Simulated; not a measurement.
**A faulty run on liquid Li(F,Cl) at 1400 K (74 atoms)**

Program: an electronic-structure code. The cell: 37 Li, 16 F and 21 Cl.

input.yaml reads:

```yaml
crystal:
  lattice:
    - [12.41389, 0.0, 0.0]
    - [0.0, 12.41389, 0.0]
    - [0.0, 0.0, 12.41389]
  atoms:
    - { symbol: Li, position: [0.12869, 0.55725, 0.88695] }
    - { symbol: Li, position: [0.55673, 0.52912, 0.16754] }
    - { symbol: Li, position: [0.4863, 0.90227, 0.88491] }
    - { symbol: Li, position: [0.74956, 0.55166, 0.42508] }
    - { symbol: Li, position: [0.39613, 0.35421, 0.049] }
    - { symbol: Li, position: [0.0362, 0.81947, 0.80021] }
    - { symbol: Li, position: [0.26632, 0.70155, 0.35826] }
    - { symbol: Li, position: [0.69951, 0.32632, 0.3152] }
    - { symbol: Li, position: [0.49394, 0.19408, 0.17472] }
    - { symbol: Li, position: [0.10394, 0.39736, 0.68357] }
    - { symbol: Li, position: [0.11215, 0.57615, 0.50296] }
    - { symbol: Li, position: [0.13345, 0.19329, 0.50083] }
    - { symbol: Li, position: [0.25967, 0.54882, 0.09814] }
    - { symbol: Li, position: [0.45098, 0.5639, 0.91962] }
    - { symbol: Li, position: [0.27973, 0.89725, 0.02015] }
    - { symbol: Li, position: [0.84086, 0.37974, 0.08253] }
    - { symbol: Li, position: [0.58412, 0.43777, 0.58554] }
    - { symbol: Li, position: [0.89302, 0.01763, 0.68109] }
    [... 50 atom lines left out ...]
    - { symbol: Cl, position: [0.61031, 0.03661, 0.91919] }
    - { symbol: Cl, position: [0.39532, 0.04878, 0.65706] }
    - { symbol: Cl, position: [0.01086, 0.4676, 0.0574] }
    - { symbol: Cl, position: [0.293, 0.15577, 0.1564] }
    - { symbol: Cl, position: [0.93826, 0.63283, 0.42163] }
    - { symbol: Cl, position: [0.89416, 0.8991, 0.25471] }
kpoints:
  mp_grid: { grid: [1, 1, 1] }
hamiltonian:
  xc: pbe
scf:
  occupations: { method: fixed }
  eigensolver: { kind: { support_functions: { accuracy: medium, radius: 1.5 } } }
  max_iter: 60
output:
  forces: true
```

Launch:

```bash
$ dft run input.yaml --threads 4 --pin off --max-ram 8192MiB --backend cpu --events-out ev --progress --plain --runs-dir out
```

The log of the run:

```text
Warning: scf.eigensolver.kind.support_functions: disabling space-group detection — the functions' gradient is summed over unrotated k-points, so no spatial operation reduces the k-mesh or symmetrises the density; time reversal is kept, so that k and −k are solved as one point where they differ and the mesh holds both, and exact exchange and, on two spinor components, a DFT+U term hold to it where the run has them: [...]
Warning: basis.ecutwfc = 631 eV, auto-derived: no grid that the accuracy of the support functions lays serves the files at the lower one that their records recommend; a deck with other species or settings can derive another value
settings of this run that can trade accuracy for cost: scf.eigensolver.kind.support_functions [...]
Engine: dft, aarch64-unknown-linux-gnu
Pseudopotentials: kind: paw
Pseudopotential: Li, paw, valence charge 3, recommended cutoff 420 eV (normal), Li.paw
Pseudopotential: F, paw, valence charge 7, recommended cutoff 420 eV (normal), F.paw
Pseudopotential: Cl, paw, valence charge 7, recommended cutoff 420 eV (normal), Cl.paw
[... 5 lines on functional and potentials left out ...]
Error: SCF: the radius of support functions is under 4.08 Å, the least for these sites at the functions' level (scf.eigensolver.kind.support_functions.accuracy). Use scf.eigensolver.kind: auto, or type scf.eigensolver.kind.support_functions.radius at least as long, [...]
```

Run time: 3.3 s. Hardware: 4 threads of Arm Neoverse V2, shared host; peak memory 0.47 GiB.

**Question.** What is wrong with this input, and how is it mended?

A radius far too short: support_functions.radius = 1.5.

The fix is to leave the radius at the level's default.

The run ended with an error.

[Logs are printed without paths, hosts, clocks, repeated set-up lines and the standing remarks that a program may print on its own settings, such as how far it seeks lower states.]

[Hosts, paths, dates, database ids (printed as entryN), source tags and the programs' standing remarks are cut or masked in the printed files.]
